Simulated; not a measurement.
# LiGeN (P6_3mc): the gap under strain at three levels, part 2 of 4

Does the cheap functional get the change of gap under strain right for LiGeN (P6_3mc)?

A semilocal functional, HSE06 and G0W0, plane waves, PAW. Known limits of the many-body steps: not at the basis limit; no spin-orbit coupling.

So far. Step 3 (Unstrained: PBE): The gap is indirect, with the least direct gap 0.96 eV higher. Step 4 (Unstrained: G0W0): The gap on the mesh goes from 1.47 eV to 2.13 eV, a correction of +0.66 eV. Between the two edge states, bare exchange in place of the xc potential would open the gap by 6.01 eV, and correlation takes back 5.35 eV.

**5. Unstrained: HSE06**

HSE06 mixes in a quarter of exact exchange at short range. Exchange couples all pairs of k points, which makes a full band path dear, so levels are read on the mesh and at chosen points.

This step: DFT, HSE06, plane waves, PAW; PAW set soft_1.

input.yaml

```yaml
crystal:
  lattice:
    - [3.0124085355, 0.0, 0.0]
    - [-1.5062042677, 2.6088223183, 0.0]
    - [0.0, 0.0, 9.419459]
  atoms:
    - { symbol: Li, position: [0.6666666667, 0.3333333333, 0.7416894063] }
    - { symbol: Li, position: [0.3333333333, 0.6666666667, 0.2416894063] }
    - { symbol: Ge, position: [0.0, 0.0, 0.4984916932] }
    - { symbol: Ge, position: [0.0, 0.0, 0.9984916932] }
    - { symbol: "N", position: [0.3333333333, 0.6666666667, 0.6044569004] }
    - { symbol: "N", position: [0.6666666667, 0.3333333333, 0.1044569004] }
kpoints:
  mp_grid: { grid: [6, 6, 2] }
  band_path:
    path:
      - [0.0, 0.0, 0.0]
      - [0.5, 0.0, 0.0]
      - [0.33333333, 0.33333333, 0.0]
      - [0.0, 0.0, 0.5]
      - [0.5, 0.0, 0.5]
      - [0.33333333, 0.33333333, 0.5]
      - [0.133333332, 0.133333332, 0.0]
      - [0.45, 0.0, 0.0]
    npoints: 1
hamiltonian:
  xc: hse06
  pseudopotentials: { kind: paw, paw: { folder: soft_1 } }
scf:
  occupations: { method: fixed }
  n_extra_bands: 6
output:
  eigenvalues: true
```

Run with:

```bash
> dft run input.yaml --threads 2 --pin off --max-ram 92160MiB --backend cuda --events-out ev --progress --plain --runs-dir out --devices 1 --max-vram 13GiB
```

Numbers of over 12 decimals in the logs are rounded to 6 here.

Log:

```text
[...]
GPUs: using 1 of 1 available (devices: 1).
[...]
davidson cushion auto → on  (no smearing: the cushion is to keep the highest requested band from converging to the state above it; pin scf.eigensolver.cushion to override)
[...]
GPU FFT provider: cuFFT
GPU libraries: cuBLAS 13.8.2, cuFFT 12.4.0, cuSOLVER 12.3.4
Crystal: 6 atoms, lattice volume = 74.026 Å³
Basis set: ecut = 420 eV, 1399 PW (Γ)
Bands: 28, of which v1, the nominal top of the filled ones, is band 22 counted from 1 (21 counted from 0)
Symmetry: 12 space group operations
[...]
k-points: 14 of 72
[...]
GPU buffer pool allocated for 36864 grid points (all kernels)
[...]
SCF iter   1: F=—  HF=-9769.973725 eV  |F-HF|=—  |Δ(HF+E_count)|=         —  Δρ=6.87e-2  dr2=3.16e0  ethr=1.00e-1  ⟨swp⟩=5.4  Hψ=1231  notcnv=0
[...]
hybrid outer 2: dexx = +1.111e-6 eV, tail = 6.42e-8 eV, Δε = 3.88e-3 eV (about 1.50e-4 eV left of the loop's levels)
[...]
hybrid SCF converged: 2 outer / 9 inner (+6 warm-up), last move |dexx| = 1.11e-6 eV, tail = 6.42e-8 eV
Stability not checked: this state was not tested for a lower state beside it, because the functional holds exact exchange (a hybrid, or Hartree-Fock), whose exchange loop this test does not read (fock_operator; see scf.lower_state_search)
Free energy (F): -9770.660974 eV
Frozen-core exchange: fock
[...]
Internal energy: -9770.660974 eV  (E = F + TS)
E sigma→0 (E₀):  -9770.660974 eV
Fermi energy:    6.958434 eV
[...]
--- Band table (eV; the first three rows and the last of 14) ---
  k-point 0: bands = [... 18 lower, 5.7356, 5.7367, 5.7367, 6.6421, 10.5741, 11.6699, 15.2560, 15.8441, ... 2 higher]
  k-point 1: bands = [... 18 lower, 5.7362, 5.7362, 5.7362, 5.7362, 11.2766, 11.2766, 15.5413, 15.5413, ... 2 higher]
  k-point 2: bands = [... 18 lower, 4.7402, 5.2227, 5.2497, 6.8675, 11.6806, 12.9599, 14.1778, 14.4290, ... 2 higher]
  k-point 13: bands = [... 18 lower, 3.4680, 3.4680, 6.2873, 6.2873, 10.2336, 10.2336, 12.4168, 12.4168, ... 2 higher]
```

Wall time 33 s (1 × NVIDIA H100 80GB HBM3 (shared by 6 runs) with 2 threads of AMD EPYC 7R13 (Zen 3), shared host); peak memory 1.3 GiB; 36 s of CPU time.

This step gave:

```yaml
gap: 2.233 eV
valence_top_at: k = (0.167, 0.167, 0.000)
conduction_bottom_at: M
least_direct_gap: 3.168 eV
exact_exchange_fraction: 0.25
```

The gap stands +0.78 eV against PBE.

**6. Hydrostatic +2.0 %: relaxing the ions**

This step: DFT, PBE, plane waves, PAW; PAW set soft_1.

The cell differs from the one that the last finished run ended in (a 3.012 → 3.073 Å, b 3.012 → 3.073 Å, c 9.419 → 9.608 Å).

input.yaml

```yaml
crystal:
  lattice:
    - [3.0726567062, 0.0, 0.0]
    - [-1.5363283531, 2.6609987647, 0.0]
    - [0.0, 0.0, 9.60784818]
  atoms:
    - { symbol: Li, position: [0.6666666667, 0.3333333333, 0.7416894063] }
    - { symbol: Li, position: [0.3333333333, 0.6666666667, 0.2416894063] }
    - { symbol: Ge, position: [0.0, 0.0, 0.4984916932] }
    - { symbol: Ge, position: [0.0, 0.0, 0.9984916932] }
    - { symbol: "N", position: [0.3333333333, 0.6666666667, 0.6044569004] }
    - { symbol: "N", position: [0.6666666667, 0.3333333333, 0.1044569004] }
kpoints:
  mp_grid: { grid: [9, 9, 2] }
hamiltonian:
  xc: pbe
  pseudopotentials: { kind: paw, paw: { folder: soft_1 } }
scf:
  occupations: { method: fermi_dirac, width: 0.02 }
relax:
  f_tol: 0.01
```

Log:

```text
GPUs: using 1 of 1 available (devices: 1).
[...]
GPU FFT provider: cuFFT
GPU libraries: cuBLAS 13.8.2, cuFFT 12.4.0, cuSOLVER 12.3.4
Crystal: 6 atoms, lattice volume = 78.557 Å³
Basis set: ecut = 420 eV, 1533 PW (Γ), exchange–correlation on 48×48×144 points (8 copies of the dense FFT grid, shifted against one another)
Bands: 28, of which v1, the nominal top of the filled ones, is band 22 counted from 1 (21 counted from 0)
[...]
--- Relaxed structure (4 steps of the walk, 4 accepted, 0 SCFs on fresh bases) ---
  F+E_penalty+E_count = -9769.05944636 eV   max|allowed force component| = 4.433e-3 eV/Å
  atoms:
    - { symbol: Li, position: [0.666667, 0.333333, 0.739255] }
    - { symbol: Li, position: [0.333333, 0.666667, 0.239255] }
    - { symbol: Ge, position: [0, 0, 0.500869] }
    - { symbol: Ge, position: [0, 0, 1.000869] }
    - { symbol: N, position: [0.333333, 0.666667, 0.604514] }
    - { symbol: N, position: [0.666667, 0.333333, 0.104514] }
[key lines of the parts left out:]
SCF converged after 6 iterations
Free energy (F): -9769.059446 eV
Fermi energy:    7.746532 eV
```

Wall time 15 s (1 × NVIDIA H100 80GB HBM3 (shared by 6 runs) with 2 threads); peak memory 0.96 GiB.

Step by step:

| step | energy less that of the first step (eV) | largest force component (eV/Å) |
| --- | --- | --- |
| 1 | 0.0000 | 0.4640 |
| 2 | -0.0136 | 0.0863 |
| 3 | -0.0140 | 0.0044 |
| 4 | -0.0140 | 0.0044 |

Forces are held to the 12 operations that the run works with; a distortion that breaks them can't arise in this run.

The atoms that moved most (Å):

| atom | dx | dy | dz | length |
| --- | --- | --- | --- | --- |
| Li1 | 0.000 | 0.000 | -0.023 | 0.023 |
| Li2 | 0.000 | 0.000 | -0.023 | 0.023 |
| Ge4 | 0.000 | 0.000 | 0.023 | 0.023 |
| Ge3 | 0.000 | 0.000 | 0.023 | 0.023 |

The relaxed structure:

```xyz
6
Lattice="3.0727 0.0000 0.0000 -1.5363 2.6610 0.0000 0.0000 0.0000 9.6078" Properties=species:S:1:pos:R:3 pbc="T T T"
Li    1.5363    0.8870    7.1027
Li    0.0000    1.7740    2.2987
Ge    0.0000    0.0000    4.8123
Ge    0.0000    0.0000    9.6162
N     0.0000    1.7740    5.8081
N     1.5363    0.8870    1.0042
```

**7. Hydrostatic +2.0 %: PBE**

input.yaml

```yaml
crystal:
  lattice:
    - [3.0726567062, 0.0, 0.0]
    - [-1.5363283531, 2.6609987647, 0.0]
    - [0.0, 0.0, 9.60784818]
  atoms:
    - { symbol: Li, position: [0.6666666667, 0.3333333333, 0.7392553263] }
    - { symbol: Li, position: [0.3333333333, 0.6666666667, 0.2392553263] }
    - { symbol: Ge, position: [0.0, 0.0, 0.5008688971] }
    - { symbol: Ge, position: [0.0, 0.0, 1.0008688971] }
    - { symbol: "N", position: [0.3333333333, 0.6666666667, 0.6045137765] }
    - { symbol: "N", position: [0.6666666667, 0.3333333333, 0.1045137765] }
kpoints:
  mp_grid: { grid: [12, 12, 4] }
  band_path:
    path:
      - [0.0, 0.0, 0.0]
      - [0.5, 0.0, 0.0]
      - [0.33333333, 0.33333333, 0.0]
      - [0.0, 0.0, 0.5]
      - [0.5, 0.0, 0.5]
      - [0.33333333, 0.33333333, 0.5]
      - [0.133333332, 0.133333332, 0.0]
      - [0.45, 0.0, 0.0]
    npoints: 1
hamiltonian:
  xc: pbe
  pseudopotentials: { kind: paw, paw: { folder: soft_1 } }
scf:
  occupations: { method: fermi_dirac, width: 0.02 }
  n_extra_bands: 6
output:
  eigenvalues: true
  forces: true
  stress: true
```

Log:

```text
[...]
GPUs: using 1 of 1 available (devices: 1).
[...]
GPU FFT provider: cuFFT
GPU libraries: cuBLAS 13.8.2, cuFFT 12.4.0, cuSOLVER 12.3.4
Crystal: 6 atoms, lattice volume = 78.557 Å³
Basis set: ecut = 420 eV, 1533 PW (Γ), exchange–correlation on 48×48×144 points (8 copies of the dense FFT grid, shifted against one another)
[...]
k-point 0: bands = [... 18 lower, 5.7805, 5.7812, 5.7812, 6.7386, 9.0452, 9.9942, 13.6832, 14.0253, ... 2 higher]
  k-point 1: bands = [... 18 lower, 5.7807, 5.7812, 5.7812, 6.3584, 9.2861, 9.9150, 13.7324, 13.9748, ... 2 higher]
  k-point 2: bands = [... 18 lower, 5.7811, 5.7811, 5.7811, 5.7811, 9.6681, 9.6681, 13.8530, 13.8530, ... 2 higher]
  k-point 56: bands = [... 18 lower, 3.9767, 3.9767, 6.1560, 6.1560, 9.4571, 9.4571, 11.3097, 11.3097, ... 2 higher]
[key lines of the parts left out:]
SCF converged after 8 iterations
Free energy (F): -9769.061013 eV
Fermi energy:    7.693050 eV
P = ⅓ Tr σ = -3.8206 GPa (-38.206 kbar)
```

The job ended after 5.9 s (1 × NVIDIA H100 80GB HBM3 (shared by 6 runs) with 2 threads; peak memory 0.95 GiB; 5.6 s of CPU time).

This step gave:

```
pressure             : -3.821 GPa
gap                  : 1.390 eV
valence top at       : k = (0.133, 0.133, 0.000)
conduction bottom at : M
least direct gap     : 2.307 eV
```

The gap is indirect, with the least direct gap 0.92 eV higher.

**8. Hydrostatic +2.0 %: G0W0**

This step: G0W0 on PBE, plane waves, PAW; PAW set soft_1.

input.yaml, the sections that differ from step 7:

```yaml
kpoints:
  mp_grid: { grid: [6, 6, 2] }
scf:
  occupations: { method: fixed }
gw:
  n_empty_bands: 278
  ecut_chi: 140
  qp_bands: [v2, c2]
  qp_kpoints: band_edges
  screening: { model: contour_deformation }
# crystal, hamiltonian: as in step 7
# output: removed
```

Log:

```text
GPUs: using 1 of 1 available (devices: 1).
[...]
GPU FFT provider: cuFFT
GPU libraries: cuBLAS 13.8.2, cuFFT 12.4.0, cuSOLVER 12.3.4
Crystal: 6 atoms, lattice volume = 78.557 Å³
Basis set: ecut = 420 eV, 1533 PW (Γ)
Bands: 28, of which v1, the nominal top of the filled ones, is band 22 counted from 1 (21 counted from 0)
Symmetry: 12 space group operations
[...]
k-points: 14 of 72
[...]
1    24      9.6709   -10.2877    -4.1452   -14.8939  0.7699    10.1352    10.1320  root
[...]
13    21      6.1572   -15.8657     1.5167   -13.7077  0.7516     5.5072     5.5159  root
    13    22      6.1572   -15.8657     1.5167   -13.7077  0.7516     5.5072     5.5159  root
    13    23      9.4586    -8.3594    -3.6729   -12.2465  0.7679     9.6735     9.6728  root
    13    24      9.4586    -8.3594    -3.6729   -12.2465  0.7679     9.6735     9.6728  root
[key lines of the parts left out:]
SCF converged after 8 iterations
Free energy (F): -9769.048410 eV
Fermi energy:    6.953304 eV
```

Elapsed: 18 s, on 1 × NVIDIA H100 80GB HBM3 (shared by 6 runs) with 2 threads; peak memory 1.4 GiB.

Numbers from this step:

```yaml
bands_summed: 300
rpa_eps_infinity_on_this_mesh_eigenvalues: 5.906, 8.378, 8.378
plane_waves_in_the_screening_matrix: 265
g0w0_gap_on_the_mesh: 2.078 eV
k_of_the_valence_top: 0.1667, 0.1667, 0
k_of_the_conduction_bottom: 0, -0.5, 0
starting_gap_on_the_mesh: 1.420 eV
least_direct_g0w0_gap_on_the_computed_points: 3.095 eV
```

The gap on the mesh goes from 1.42 eV to 2.08 eV, a correction of +0.66 eV. Between the two edge states, bare exchange in place of the xc potential would open the gap by 6.01 eV, and correlation takes back 5.35 eV. The start differs from the 1.39 eV found before because this mesh misses an edge.

**9. Hydrostatic +2.0 %: HSE06**

This step: DFT, HSE06, plane waves, PAW; PAW set soft_1.

input.yaml, as its differences from that of step 8:

```diff
@@ -14,4 +14,15 @@
   mp_grid: { grid: [6, 6, 2] }
+  band_path:
+    path:
+      - [0.0, 0.0, 0.0]
+      - [0.5, 0.0, 0.0]
+      - [0.33333333, 0.33333333, 0.0]
+      - [0.0, 0.0, 0.5]
+      - [0.5, 0.0, 0.5]
+      - [0.33333333, 0.33333333, 0.5]
+      - [0.133333332, 0.133333332, 0.0]
+      - [0.45, 0.0, 0.0]
+    npoints: 1
 hamiltonian:
-  xc: pbe
+  xc: hse06
   pseudopotentials: { kind: paw, paw: { folder: soft_1 } }
@@ -19,7 +30,4 @@
   occupations: { method: fixed }
-gw:
-  n_empty_bands: 278
-  ecut_chi: 140
-  qp_bands: [v2, c2]
-  qp_kpoints: band_edges
-  screening: { model: contour_deformation }
+  n_extra_bands: 6
+output:
+  eigenvalues: true
```

Log:

```text
[...]
GPUs: using 1 of 1 available (devices: 1).
[...]
GPU FFT provider: cuFFT
GPU libraries: cuBLAS 13.8.2, cuFFT 12.4.0, cuSOLVER 12.3.4
Crystal: 6 atoms, lattice volume = 78.557 Å³
Basis set: ecut = 420 eV, 1533 PW (Γ)
Bands: 28, of which v1, the nominal top of the filled ones, is band 22 counted from 1 (21 counted from 0)
Symmetry: 12 space group operations
[...]
k-points: 14 of 72
[...]
Fermi energy:    6.357509 eV
[...]
--- Band table (eV; the first three rows and the last of 14) ---
  k-point 0: bands = [... 18 lower, 5.0555, 5.0561, 5.0561, 6.1035, 9.4500, 10.5252, 14.2075, 14.6738, ... 2 higher]
  k-point 1: bands = [... 18 lower, 5.0559, 5.0559, 5.0559, 5.0559, 10.1404, 10.1404, 14.4329, 14.4329, ... 2 higher]
  k-point 2: bands = [... 18 lower, 4.3021, 4.5668, 4.5904, 6.3110, 10.6024, 11.8157, 13.2215, 13.4773, ... 2 higher]
  k-point 13: bands = [... 18 lower, 2.9960, 2.9960, 5.6510, 5.6510, 9.6930, 9.6930, 11.7394, 11.7394, ... 2 higher]
[key lines of the parts left out:]
Free energy (F): -9770.520537 eV
```

Run time: 31 s. Hardware: 1 × NVIDIA H100 80GB HBM3 (shared by 6 runs) with 2 threads; peak memory 1.3 GiB.

Numbers from this step:

```yaml
gap: 2.165 eV
valence_top_at: k = (0.133, 0.133, 0.000)
conduction_bottom_at: M
least_direct_gap: 3.096 eV
```

The gap stands +0.78 eV against PBE.

**10. Hydrostatic -1.0 %: relaxing the ions**

This step: DFT, PBE, plane waves, PAW; PAW set soft_1.

The cell differs from the one that the last finished run ended in (a 3.073 → 2.982 Å, b 3.073 → 2.982 Å, c 9.608 → 9.325 Å).

input.yaml

```yaml
crystal:
  lattice:
    - [2.9822844501, 0.0, 0.0]
    - [-1.491142225, 2.5827340951, 0.0]
    - [0.0, 0.0, 9.32526441]
  atoms:
    - { symbol: Li, position: [0.6666666667, 0.3333333333, 0.7416894063] }
    - { symbol: Li, position: [0.3333333333, 0.6666666667, 0.2416894063] }
    - { symbol: Ge, position: [0.0, 0.0, 0.4984916932] }
    - { symbol: Ge, position: [0.0, 0.0, 0.9984916932] }
    - { symbol: "N", position: [0.3333333333, 0.6666666667, 0.6044569004] }
    - { symbol: "N", position: [0.6666666667, 0.3333333333, 0.1044569004] }
kpoints:
  mp_grid: { grid: [9, 9, 2] }
hamiltonian:
  xc: pbe
  pseudopotentials: { kind: paw, paw: { folder: soft_1 } }
scf:
  occupations: { method: fermi_dirac, width: 0.02 }
relax:
  f_tol: 0.01
```

Log:

```text
GPUs: using 1 of 1 available (devices: 1).
[...]
GPU FFT provider: cuFFT
GPU libraries: cuBLAS 13.8.2, cuFFT 12.4.0, cuSOLVER 12.3.4
Crystal: 6 atoms, lattice volume = 71.827 Å³
Basis set: ecut = 420 eV, 1375 PW (Γ), exchange–correlation on 40×40×128 points (8 copies of the dense FFT grid, shifted against one another)
Bands: 28, of which v1, the nominal top of the filled ones, is band 22 counted from 1 (21 counted from 0)
[...]
--- Relaxed structure (3 steps of the walk, 3 accepted, 0 SCFs on fresh bases) ---
  F+E_penalty+E_count = -9769.09197030 eV   max|allowed force component| = 7.106e-3 eV/Å
  atoms:
    - { symbol: Li, position: [0.666667, 0.333333, 0.742912] }
    - { symbol: Li, position: [0.333333, 0.666667, 0.242912] }
    - { symbol: Ge, position: [0, 0, 0.497230] }
    - { symbol: Ge, position: [0, 0, 0.997230] }
    - { symbol: N, position: [0.333333, 0.666667, 0.604496] }
    - { symbol: N, position: [0.666667, 0.333333, 0.104496] }
[key lines of the parts left out:]
SCF converged after 6 iterations
Free energy (F): -9769.091970 eV
Fermi energy:    8.720924 eV
```

Elapsed: 5.4 s, on 1 × NVIDIA H100 80GB HBM3 (shared by 6 runs) with 2 threads; peak memory 0.96 GiB.

Relaxation path:

| step | energy less that of the first step (eV) | largest force component (eV/Å) |
| --- | --- | --- |
| 1 | 0.0000 | 0.2775 |
| 2 | -0.0042 | 0.0071 |
| 3 | -0.0042 | 0.0071 |

Forces are held to the 12 operations that the run works with; a distortion that breaks them can't arise in this run.

The atoms that moved most (Å):

| atom | dx | dy | dz | length |
| --- | --- | --- | --- | --- |
| Ge4 | 0.000 | 0.000 | -0.012 | 0.012 |
| Ge3 | 0.000 | 0.000 | -0.012 | 0.012 |
| Li2 | 0.000 | 0.000 | 0.011 | 0.011 |
| Li1 | 0.000 | 0.000 | 0.011 | 0.011 |

Final coordinates:

```xyz
6
Lattice="2.9823 0.0000 0.0000 -1.4911 2.5827 0.0000 0.0000 0.0000 9.3253" Properties=species:S:1:pos:R:3 pbc="T T T"
Li    1.4911    0.8609    6.9279
Li    0.0000    1.7218    2.2652
Ge    0.0000    0.0000    4.6368
Ge    0.0000    0.0000    9.2994
N     0.0000    1.7218    5.6371
N     1.4911    0.8609    0.9745
```

**11. Hydrostatic -1.0 %: PBE**

input.yaml

```yaml
crystal:
  lattice:
    - [2.9822844501, 0.0, 0.0]
    - [-1.491142225, 2.5827340951, 0.0]
    - [0.0, 0.0, 9.32526441]
  atoms:
    - { symbol: Li, position: [0.6666666667, 0.3333333333, 0.7429119731] }
    - { symbol: Li, position: [0.3333333333, 0.6666666667, 0.2429119731] }
    - { symbol: Ge, position: [0.0, 0.0, 0.4972297747] }
    - { symbol: Ge, position: [0.0, 0.0, 0.9972297747] }
    - { symbol: "N", position: [0.3333333333, 0.6666666667, 0.6044962521] }
    - { symbol: "N", position: [0.6666666667, 0.3333333333, 0.1044962521] }
kpoints:
  mp_grid: { grid: [12, 12, 4] }
  band_path:
    path:
      - [0.0, 0.0, 0.0]
      - [0.5, 0.0, 0.0]
      - [0.33333333, 0.33333333, 0.0]
      - [0.0, 0.0, 0.5]
      - [0.5, 0.0, 0.5]
      - [0.33333333, 0.33333333, 0.5]
      - [0.133333332, 0.133333332, 0.0]
      - [0.45, 0.0, 0.0]
    npoints: 1
hamiltonian:
  xc: pbe
  pseudopotentials: { kind: paw, paw: { folder: soft_1 } }
scf:
  occupations: { method: fermi_dirac, width: 0.02 }
  n_extra_bands: 6
output:
  eigenvalues: true
  forces: true
  stress: true
  write_density: true
  write_potential: true
  elf: true
  volumetric_format: npy
```

Log:

```text
[...]
GPUs: using 1 of 1 available (devices: 1).
[...]
GPU FFT provider: cuFFT
GPU libraries: cuBLAS 13.8.2, cuFFT 12.4.0, cuSOLVER 12.3.4
Crystal: 6 atoms, lattice volume = 71.827 Å³
Basis set: ecut = 420 eV, 1375 PW (Γ), exchange–correlation on 40×40×128 points (8 copies of the dense FFT grid, shifted against one another)
[...]
k-point 0: bands = [... 18 lower, 6.8558, 6.8567, 6.8567, 7.5924, 10.7084, 11.6886, 15.2644, 15.7673, ... 2 higher]
  k-point 1: bands = [... 18 lower, 6.8559, 6.8566, 6.8566, 7.2046, 10.9472, 11.6052, 15.3374, 15.6942, ... 2 higher]
  k-point 2: bands = [... 18 lower, 6.8562, 6.8562, 6.8562, 6.8562, 11.3445, 11.3445, 15.5158, 15.5158, ... 2 higher]
  k-point 56: bands = [... 18 lower, 4.7266, 4.7266, 7.1237, 7.1237, 10.3018, 10.3018, 12.3319, 12.3319, ... 2 higher]
[key lines of the parts left out:]
SCF converged after 7 iterations
Free energy (F): -9769.093268 eV
Fermi energy:    8.649825 eV
P = ⅓ Tr σ = 2.8217 GPa (28.217 kbar)
```

Run time: 11 s. Hardware: 1 × NVIDIA H100 80GB HBM3 (shared by 6 runs) with 2 threads; peak memory 0.94 GiB.

This step gave:

- pressure: 2.822 GPa
- gap: 1.489 eV
- valence top at: k = (0.000, 0.250, 0.000)
- conduction bottom at: M
- least direct gap: 2.455 eV

The gap is indirect, with the least direct gap 0.97 eV higher.

[end of part 2 of 4]

[Paths, hosts, dates, memory and timing lines, banners, echoed tables and standing remarks are left out of the program output.]

[Logs are printed without paths, hosts, clocks, repeated set-up lines and the standing remarks that a program may print on its own settings, such as how far it seeks lower states.]

[Runs of the session that timed out or met a known fault of the program may be left out.]

[Cells called generated may have been cut or substituted from an entry of the Crystallography Open Database or the Materials Project.]

[Hosts, paths, dates, database ids (printed as entryN), source tags and the programs' standing remarks are cut or masked in the printed files.]
